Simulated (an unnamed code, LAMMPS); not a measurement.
# How settings change the result for glassy CaAl2SiO6 (130 atoms), part 2 of 3

One fixed geometry of glassy CaAl2SiO6 (130 atoms) is solved on a ladder of settings. A setting counts as converged where the r.m.s. difference of forces stays under 1 % of the r.m.s. force.

unnamed code; Kohn-Sham DFT, PBE, PAW (set soft_2), plane waves.

The cell: 26 Al, 13 Ca, 78 O and 13 Si. The quench rate of 10 K/ps is orders of magnitude faster than experiment. The network of bonds at the start is that of the classical potential that made the cell. Sampling is at Γ alone, for a cell whose shortest periodic width is 12 Å.

So far. Step 4 (Support functions high): Forces differ from the reference by 0.66 meV/Å r.m.s., 0.052 % of their size, well within a tolerance of 1 %; the energy by -4.9 meV/atom. It took 11 min and 21 cycles; the reference's time can't be set against it, since the two runs asked for unlike analyses.

## Step 5: Dispersion D3(BJ)+ATM

Semilocal functionals miss long-range dispersion, so a term for it is added. Such a term doesn't depend on the density, so the levels stay.

This step: Kohn-Sham DFT, PBE+D3(BJ) with three-body term, PAW (set soft_2), plane waves (unnamed code).

input.yaml

```yaml
crystal:
  lattice:
    - [11.7561, 0.0, 0.0]
    - [0.0, 11.7561, 0.0]
    - [0.0, 0.0, 11.7561]
  atoms:
    [... the 130 atom lines of step 3 ...]
kpoints:
  mp_grid: { grid: [1, 1, 1] }
hamiltonian:
  xc: pbe
  dispersion: d3bjatm
scf:
  occupations: { method: fermi_dirac, width: 0.05 }
output:
  forces: true
  stress: true
  populations: true
  dos:
    method: { smearing: { sigma: 0.15 } }
    de: 0.1
    projected: { site_lists: { Al: [Al], Ca: [Ca], O: [O], Si: [Si] } }
  eigenvalues: true
```

Command:

```bash
> dft run input.yaml --threads 8 --pin off --max-ram 15872MiB --backend cpu --events-out ev --progress --plain --runs-dir out
```

Numbers of over 12 decimals in the logs are rounded to 6 here.

Log:

```text
[...]
Crystal: 130 atoms, lattice volume = 1624.762 Å³
Basis set: ecut = 420 eV, 31559 PW (Γ), exchange–correlation on 160×160×160 points (8 copies of the dense FFT grid, shifted against one another)
Bands: 494, of which v1, the nominal top of the filled ones, is band 364 counted from 1 (363 counted from 0)
Symmetry: 1 space group operations
[...]
k-points: 1
[...]
SCF iter   1: F=—  HF=-90311.330227 eV  |F-HF|=—  |Δ(HF+E_count)|=         —  Δρ=2.17e-3  dr2=1.24e-1  ethr=1.77e-3  ⟨swp⟩=7.0  Hψ=2379  notcnv=0  defer=99
[...]
SCF iter   8: F=—  HF=-90311.323653 eV  |F-HF|=—  |Δ(HF+E_count)|=   2.41e-6  Δρ=9.98e-6  dr2=1.46e-6  ethr=5.34e-10  ⟨swp⟩=2.0  Hψ=674  notcnv=0  defer=121
SCF iter   9: F=-90311.323653 eV  HF=-90311.323653 eV  |F-HF|=4.07e-8  |Δ(HF+E_count)|=   2.48e-7  Δρ=2.37e-6  dr2=9.28e-8  ethr=1.37e-11  ⟨swp⟩=16.0  Hψ=3076  notcnv=0
SCF 1 converged in 9 iterations: F = -90311.323653 eV  dr2 = 9.28e-8
[...]
SCF converged after 9 iterations
Free energy (F): -90311.323653 eV
[...]
Internal energy: -90311.323653 eV  (E = F + TS)
E sigma→0 (E₀):  -90311.323653 eV
Fermi energy:    6.930247 eV
[...]
Σ components = -90311.323653   (vs F -90311.323653, Δ=0.00e0)
--- Forces (eV/Å), atoms counted from 1 ---
  atom   1  Al     1.19165200    -0.42767666     0.97599898
  atom   2  Al     1.24937518    -0.30389796    -0.11130265
  atom   3  Al    -1.98438536     1.24958286    -0.78393618
  atom   4  Al    -1.08050858    -0.79302609     0.23099677
[...]
atom 130  Si     2.49868432    -1.58726374     0.74052903
  max |Σ_I F_I| component: 1.70e-4 eV/Å
--- Stress (GPa, compression-positive) ---
        4.112569       0.310791      -1.171444
        0.310796       2.101176      -1.153226
       -1.171451      -1.153230       3.250623
  P = ⅓ Tr σ = 3.1548 GPa (31.548 kbar)
--- Band table (eV) ---
[...]
--- Löwdin populations: 130 sites ---
  site symbol       q [e]
     0     Al      1.7132
     1     Al      1.7459
     2     Al      1.6683
[...]
129     Si      2.2940
  spilling = 0.011825 (of n_electrons = 728.000000)
```

It took 20 s on 8 threads of Arm Neoverse V2, shared host; peak memory 2.4 GiB; 2.6 min of CPU time.

Forces differ from the reference by 6.8 meV/Å r.m.s., 0.54 % of their size; the pressure by -2.1 GPa.

## Step 6: Cutoff 250 eV

The basis is cut, and this run measures the price in accuracy. It goes from 420 to 250 eV.

This step: Kohn-Sham DFT, PBE, PAW (set soft_2), plane waves (unnamed code).

Edit input.yaml of step 5 so:

```diff
@@ -11,3 +11,2 @@
   xc: pbe
-  dispersion: d3bjatm
 scf:
@@ -19,3 +18,3 @@
   dos:
-    method: { smearing: { sigma: 0.15 } }
+    method: { smearing: { sigma: 0.1 } }
     de: 0.1
@@ -23 +22,3 @@
   eigenvalues: true
+basis:
+  ecutwfc: "250 eV"
```

Log:

```text
Warning: basis.ecutwfc = 250 eV is below the records' recommended 420 eV, and the density's cutoff is lower with it unless basis.ecutrho_ratio is high enough to keep the records' density cutoff: compare with a run at a higher cutoff
[...]
Crystal: 130 atoms, lattice volume = 1624.762 Å³
Basis set: ecut = 250 eV, 14531 PW (Γ), exchange–correlation on 128×128×128 points (8 copies of the dense FFT grid, shifted against one another)
Bands: 494, of which v1, the nominal top of the filled ones, is band 364 counted from 1 (363 counted from 0)
Symmetry: 1 space group operations
[...]
k-points: 1
[...]
SCF iter   1: F=—  HF=-90140.192127 eV  |F-HF|=—  |Δ(HF+E_count)|=         —  Δρ=5.23e-2  dr2=1.43e1  ethr=1.77e-3  ⟨swp⟩=7.0  Hψ=2358  notcnv=0  defer=94
[...]
SCF iter  11: F=-90137.235328 eV  HF=-90137.235328 eV  |F-HF|=9.07e-9  |Δ(HF+E_count)|=   1.81e-8  Δρ=1.56e-6  dr2=3.15e-8  ethr=1.37e-11  ⟨swp⟩=16.0  Hψ=2896  notcnv=0
SCF 1 converged in 11 iterations: F = -90137.235328 eV  dr2 = 3.15e-8
[...]
SCF converged after 11 iterations
Free energy (F): -90137.235328 eV
[...]
Internal energy: -90137.235328 eV  (E = F + TS)
E sigma→0 (E₀):  -90137.235328 eV
Fermi energy:    6.898201 eV
[...]
--- Forces (eV/Å), atoms counted from 1 ---
  atom   1  Al     1.20015658    -0.34459095     1.43767136
  atom   2  Al     1.53287073    -0.18206331    -0.18806979
  atom   3  Al    -1.90302350     1.08573874    -0.68297945
  atom   4  Al    -1.17799060    -0.82160263     0.23896727
  atom   5  Al    -1.06435508     1.08111248    -0.98656740
  atom   6  Al    -0.57567093     0.06296436    -0.70963058
  atom   7  Al     0.54480504     1.48767522     0.02583222
  atom   8  Al     0.73502379    -0.40499447     2.84940784
  atom   9  Al    -0.23078430     0.31280599    -1.10976218
  atom  10  Al     1.59141575    -0.24664249     1.27188938
  atom  11  Al    -0.84327487     0.88248701    -1.02198728
  atom  12  Al     0.61575854    -2.80147990     1.19035550
  atom  13  Al    -1.21163545    -2.50046979     0.13083901
  atom  14  Al    -2.04468100    -1.16062813    -2.73706053
[...]
atom 129  Si    -1.29141468    -0.84652485     1.84799217
  atom 130  Si     2.39318054    -1.41584910     0.77196258
  max |Σ_I F_I| component: 1.49e-3 eV/Å
--- Stress (GPa, compression-positive) ---
        8.490258       0.461615      -1.086911
        0.461621       6.770990      -1.135838
       -1.086919      -1.135842       7.789078
  P = ⅓ Tr σ = 7.6834 GPa (76.834 kbar)
--- Band table (eV) ---
[...]
--- Löwdin populations: 130 sites ---
  site symbol       q [e]
     0     Al      1.6791
     1     Al      1.7101
     2     Al      1.6305
[...]
129     Si      2.2598
  spilling = 0.010311 (of n_electrons = 728.000000)
```

Wall time 12 s (8 threads); peak memory 1.4 GiB; 88 s of CPU time.

The program notes that the cutoff lies under the one recommended for these potentials.

Forces differ from the reference by 136 meV/Å r.m.s., 11 % of their size, far over a tolerance of 1 %; the energy by +1168 meV/atom, the pressure by +2.4 GPa and the gap by -0.11 eV. The setting is coarser than the default on purpose.

## Step 7: Own harder PAW set (930 eV)

Another set of potentials is tried, to see how much of the result hangs on them. The valence count goes from 728 to 936 electrons, so the frozen core changes too. Besides, the cutoff goes from 420 to 930 eV.

This step: Kohn-Sham DFT, PBE, PAW (dft set), plane waves (unnamed code).

Edit input.yaml of step 6 so:

```diff
@@ -11,2 +11,3 @@
   xc: pbe
+  pseudopotentials: { kind: paw, source: dft }
 scf:
@@ -22,3 +23 @@
   eigenvalues: true
-basis:
-  ecutwfc: "250 eV"
```

Log:

```text
[...]
Crystal: 130 atoms, lattice volume = 1624.762 Å³
Basis set: ecut = 930 eV, 104943 PW (Γ), exchange–correlation on 270×270×270 points (8 copies of the dense FFT grid, shifted against one another)
Bands: 598, of which v1, the nominal top of the filled ones, is band 468 counted from 1 (467 counted from 0)
Symmetry: 1 space group operations
[...]
k-points: 1
[...]
SCF iter   1: F=—  HF=-139584.696943 eV  |F-HF|=—  |Δ(HF+E_count)|=         —  Δρ=9.96e-2  dr2=2.62e2  ethr=3.10e-3  ⟨swp⟩=10.0  Hψ=3073  notcnv=0  defer=58
[...]
SCF iter  12: F=—  HF=-139521.296688 eV  |F-HF|=—  |Δ(HF+E_count)|=   9.55e-7  Δρ=4.49e-6  dr2=3.10e-7  ethr=2.47e-10  ⟨swp⟩=2.0  Hψ=824  notcnv=0  defer=125
SCF iter  13: F=-139521.296688 eV  HF=-139521.296688 eV  |F-HF|=7.54e-9  |Δ(HF+E_count)|=   8.10e-8  Δρ=1.34e-6  dr2=3.08e-8  ethr=1.07e-11  ⟨swp⟩=17.0  Hψ=4036  notcnv=0
SCF 1 converged in 13 iterations: F = -139521.296688 eV  dr2 = 3.08e-8
[...]
SCF converged after 13 iterations
Free energy (F): -139521.296688 eV
[...]
Internal energy: -139521.296688 eV  (E = F + TS)
E sigma→0 (E₀):  -139521.296688 eV
Fermi energy:    7.470022 eV
[...]
Σ components = -139521.296688   (vs F -139521.296688, Δ=0.00e0)
--- Forces (eV/Å), atoms counted from 1 ---
  atom   1  Al     1.18862791    -0.41483054     0.97951064
  atom   2  Al     1.27121153    -0.29392823    -0.11408010
  atom   3  Al    -2.00083507     1.24705866    -0.80169399
  atom   4  Al    -1.08771250    -0.78659395     0.23145263
[...]
atom 130  Si     2.50001053    -1.58867425     0.73177573
  max |Σ_I F_I| component: 1.06e-4 eV/Å
--- Stress (GPa, compression-positive) ---
        6.253249       0.310429      -1.175475
        0.310429       4.244493      -1.146408
       -1.175475      -1.146408       5.402514
  P = ⅓ Tr σ = 5.3001 GPa (53.001 kbar)
--- Band table (eV) ---
[...]
--- Löwdin populations: 130 sites ---
  site symbol       q [e]
     0     Al      9.7571
     1     Al      9.7902
     2     Al      9.7206
[...]
129     Si      2.2408
  spilling = 0.009139 (of n_electrons = 936.000000)
```

It took 90 s on 8 threads; peak memory 8.1 GiB.

Keys that differ from the reference: hamiltonian.pseudopotentials.kind = "paw" and hamiltonian.pseudopotentials.source = "dft".

Forces differ from the reference by 7.2 meV/Å r.m.s., 0.56 % of their size. It took 90 s and 13 cycles; the reference's time can't be set against it, since the two runs asked for unlike analyses.

## Step 8: Accuracy high

The program's preset is set to high. The cutoff stays at 420 eV, so this doesn't test the plane-wave basis.

This step: Kohn-Sham DFT, PBE, PAW (set soft_2), plane waves (unnamed code).

input.yaml, the sections that differ from step 7:

```yaml
hamiltonian:
  xc: pbe
output:
  forces: true
  stress: true
  populations: intrinsic
  dos:
    method: { smearing: { sigma: 0.08 } }
    de: 0.1
    projected: { site_lists: { Al: [Al], Ca: [Ca], O: [O], Si: [Si] } }
  eigenvalues: true
accuracy: high
# crystal, kpoints, scf: as in step 7
```

Log:

```text
[...]
Crystal: 130 atoms, lattice volume = 1624.762 Å³
Basis set: ecut = 420 eV, 31559 PW (Γ), exchange–correlation on 180×180×180 points (8 copies of the dense FFT grid, shifted against one another)
Bands: 494, of which v1, the nominal top of the filled ones, is band 364 counted from 1 (363 counted from 0)
Symmetry: 1 space group operations
[...]
k-points: 1
[...]
SCF iter   1: F=—  HF=-90289.047362 eV  |F-HF|=—  |Δ(HF+E_count)|=         —  Δρ=2.17e-3  dr2=1.24e-1  ethr=1.77e-3  ⟨swp⟩=7.0  Hψ=2379  notcnv=0  defer=99
[...]
SCF iter  11: F=—  HF=-90289.041695 eV  |F-HF|=—  |Δ(HF+E_count)|=   5.44e-9  Δρ=6.19e-7  dr2=5.76e-9  ethr=4.24e-12  ⟨swp⟩=2.0  Hψ=675  notcnv=0
SCF iter  12: F=-90289.041695 eV  HF=-90289.041695 eV  |F-HF|=4.66e-10  |Δ(HF+E_count)|=   1.34e-9  Δρ=1.88e-7  dr2=5.97e-10  ethr=1.00e-12  ⟨swp⟩=4.0  Hψ=1447  notcnv=0
SCF 1 converged in 12 iterations: F = -90289.041695 eV  dr2 = 5.97e-10
[...]
SCF converged after 12 iterations
Free energy (F): -90289.041695 eV
[...]
Internal energy: -90289.041695 eV  (E = F + TS)
E sigma→0 (E₀):  -90289.041695 eV
Fermi energy:    6.930245 eV
[...]
Σ components = -90289.041695   (vs F -90289.041695, Δ=0.00e0)
--- Forces (eV/Å), atoms counted from 1 ---
  atom   1  Al     1.18917515    -0.41897736     0.98054590
  atom   2  Al     1.26358177    -0.29611658    -0.11141539
  atom   3  Al    -1.97777970     1.24151180    -0.78956020
  atom   4  Al    -1.08906000    -0.78868477     0.22484511
[...]
atom 130  Si     2.50411243    -1.59397093     0.73037502
  max |Σ_I F_I| component: 3.78e-5 eV/Å
--- Stress (GPa, compression-positive) ---
        6.261639       0.310258      -1.175385
        0.310263       4.251979      -1.144343
       -1.175392      -1.144346       5.400669
  P = ⅓ Tr σ = 5.3048 GPa (53.048 kbar)
--- Band table (eV) ---
[...]
--- intrinsic populations: 130 sites ---
  site symbol       q [e]
     0     Al      1.7215
     1     Al      1.7543
     2     Al      1.6772
[...]
129     Si      2.3092
  spilling = -0.000000 (of n_electrons = 728.000000)
```

The job ended after 23 s (8 threads; peak memory 2.6 GiB).

Forces differ from the reference by 0.019 meV/Å r.m.s., 0.0015 % of their size, well within a tolerance of 1 %.

## Step 9: Functional PBEsol

PBEsol restores the gradient expansion of exchange for slowly varying densities and usually gives shorter bonds in solids than PBE.

This step: Kohn-Sham DFT, PBEsol, PAW (set soft_2), plane waves (unnamed code).

Edit input.yaml of step 8 so:

```diff
@@ -10,3 +10,3 @@
 hamiltonian:
-  xc: pbe
+  xc: pbesol
 scf:
@@ -16,3 +16,3 @@
   stress: true
-  populations: intrinsic
+  populations: true
   dos:
@@ -22,2 +22 @@
   eigenvalues: true
-accuracy: high
```

Log:

```text
[...]
Crystal: 130 atoms, lattice volume = 1624.762 Å³
Basis set: ecut = 420 eV, 31559 PW (Γ), exchange–correlation on 160×160×160 points (8 copies of the dense FFT grid, shifted against one another)
Bands: 494, of which v1, the nominal top of the filled ones, is band 364 counted from 1 (363 counted from 0)
Symmetry: 1 space group operations
[...]
k-points: 1
[...]
SCF iter   1: F=—  HF=-88953.195487 eV  |F-HF|=—  |Δ(HF+E_count)|=         —  Δρ=1.24e-2  dr2=2.07e0  ethr=1.77e-3  ⟨swp⟩=7.0  Hψ=2360  notcnv=0  defer=98
[...]
SCF iter   9: F=—  HF=-88952.608254 eV  |F-HF|=—  |Δ(HF+E_count)|=   5.81e-7  Δρ=4.60e-6  dr2=3.33e-7  ethr=3.11e-10  ⟨swp⟩=2.0  Hψ=672  notcnv=0  defer=121
SCF iter  10: F=-88952.608254 eV  HF=-88952.608254 eV  |F-HF|=3.41e-8  |Δ(HF+E_count)|=   2.17e-7  Δρ=1.54e-6  dr2=5.14e-8  ethr=1.37e-11  ⟨swp⟩=17.0  Hψ=2931  notcnv=0
SCF 1 converged in 10 iterations: F = -88952.608254 eV  dr2 = 5.14e-8
[...]
SCF converged after 10 iterations
Free energy (F): -88952.608254 eV
[...]
Internal energy: -88952.608254 eV  (E = F + TS)
E sigma→0 (E₀):  -88952.608254 eV
Fermi energy:    6.752435 eV
[...]
Σ components = -88952.608254   (vs F -88952.608254, Δ=0.00e0)
--- Forces (eV/Å), atoms counted from 1 ---
  atom   1  Al     1.17863203    -0.40786486     0.97083562
  atom   2  Al     1.23962283    -0.30990744    -0.11047762
  atom   3  Al    -1.96519671     1.25006588    -0.81456189
  atom   4  Al    -1.04866699    -0.79150773     0.20104557
[...]
atom 130  Si     2.51893939    -1.62226369     0.74151057
  max |Σ_I F_I| component: 9.46e-5 eV/Å
--- Stress (GPa, compression-positive) ---
        2.884877       0.297019      -1.155059
        0.297024       0.854405      -1.112718
       -1.155063      -1.112721       1.994839
  P = ⅓ Tr σ = 1.9114 GPa (19.114 kbar)
--- Band table (eV) ---
[...]
--- Löwdin populations: 130 sites ---
  site symbol       q [e]
     0     Al      1.7401
     1     Al      1.7739
     2     Al      1.6958
[...]
129     Si      2.3193
  spilling = 0.012105 (of n_electrons = 728.000000)
```

Wall time 20 s (8 threads); peak memory 2.4 GiB.

Forces differ from the reference by 41 meV/Å r.m.s., 3.2 % of their size; the pressure by -3.4 GPa and the gap by -0.090 eV.

## Step 10: A changed input

The input is spoilt on purpose; the run shows how that looks.

This step: Kohn-Sham DFT, PBE, PAW (set soft_2), plane waves (unnamed code).

input.yaml, the sections that differ from step 9:

```yaml
hamiltonian:
  xc: pbe
scf:
  occupations: { method: fermi_dirac, width: 0.05 }
  max_iter: 50
output:
  forces: true
total_charge: -6
# crystal, kpoints: as in step 9
```

Log:

```text
[...]
Crystal: 130 atoms, lattice volume = 1624.762 Å³
Basis set: ecut = 420 eV, 31559 PW (Γ), exchange–correlation on 160×160×160 points (8 copies of the dense FFT grid, shifted against one another)
Bands: 497, of which v1, the nominal top of the filled ones, is band 367 counted from 1 (366 counted from 0)
Symmetry: 1 space group operations
[...]
k-points: 1
[...]
SCF iter   1: F=—  HF=-90237.117083 eV  |F-HF|=—  |Δ(HF+E_count)|=         —  Δρ=2.62e-2  dr2=3.63e1  ethr=1.77e-3  ⟨swp⟩=10.0  Hψ=2434  notcnv=0  defer=84
[...]
SCF iter   4: F=—  HF=-90233.032409 eV  |F-HF|=—  |Δ(HF+E_count)|=    2.08e0  Δρ=8.95e-3  dr2=7.14e0  ethr=1.77e-3  ⟨swp⟩=3.0  Hψ=558  notcnv=0  defer=16
automatic band count: iteration 4 solves 426 bands in place of 497: the levels show a gap, and the empty bands left out lie too high to hold charge; the band table lists the bands solved (type scf.n_extra_bands for more)
SCF iter   5: F=—  HF=-90232.362067 eV  |F-HF|=—  |Δ(HF+E_count)|=   6.70e-1  Δρ=4.85e-3  dr2=1.49e0  ethr=9.73e-4  ⟨swp⟩=5.0  Hψ=1102  notcnv=0  defer=82
[...]
SCF iter  19: F=-90232.117800 eV  HF=-90232.117800 eV  |F-HF|=2.05e-7  |Δ(HF+E_count)|=   1.82e-7  Δρ=3.21e-6  dr2=3.72e-7  ethr=1.36e-10  ⟨swp⟩=3.0  Hψ=1220  notcnv=0
SCF 1 converged in 19 iterations: F = -90232.117800 eV  dr2 = 3.72e-7
[...]
SCF converged after 19 iterations
Free energy (F): -90232.117800 eV
[...]
Internal energy: -90231.849174 eV  (E = F + TS)
E sigma→0 (E₀):  -90231.983487 eV
Entropy (-TS):   -0.268626 eV (-2.066 meV/atom)
Fermi energy:    10.093612 eV
[...]
--- Forces (eV/Å), atoms counted from 1 ---
  atom   1  Al     1.24041936    -0.37926419     1.17570269
  atom   2  Al     1.33225430    -0.35773220    -0.40124689
  atom   3  Al    -2.30923031     0.83901187    -0.78153885
  atom   4  Al    -1.44277876    -0.38187100     0.84818720
  atom   5  Al    -1.26866333     0.78281357    -0.81639294
  atom   6  Al    -0.48065888    -0.06915047    -0.71269549
  atom   7  Al     0.36180208     1.39038371    -0.10823837
  atom   8  Al     0.28215915    -0.51212506     2.95668007
  atom   9  Al    -0.79762364    -0.46565738    -1.06929154
  atom  10  Al     1.01292396    -0.42044220     0.74003195
  atom  11  Al    -1.16356602     0.63979049    -0.70445541
  atom  12  Al     0.45910161    -2.78698545     0.96011667
  atom  13  Al    -1.37677458    -1.94375976    -0.20429520
  atom  14  Al    -2.30799851    -0.81897098    -2.28940430
[...]
atom 129  Si    -1.15576206    -0.95700871     1.42754170
  atom 130  Si     2.31019726    -1.40644220     0.65805079
  max |Σ_I F_I| component: 1.18e-4 eV/Å
```

Wall time 23 s (8 threads); peak memory 2.4 GiB.

The run converged on the changed input; its numbers don't describe the system as set up.

The change made on purpose: total_charge = -6.

How far it lies from the reference, the plane-wave single point:

```
r.m.s. difference of force components : 299.2 meV/Å
longest difference of force vectors   : 1176 meV/Å
force difference over r.m.s. force    : 23.56 %
```

(Continued in part 3 of 3.)

[Logs are printed without paths, hosts, clocks, repeated set-up lines and the standing remarks that a program may print on its own settings, such as how far it seeks lower states.]

[Hosts, paths, dates, database ids (printed as entryN), source tags and the programs' standing remarks are cut or masked in the printed files.]
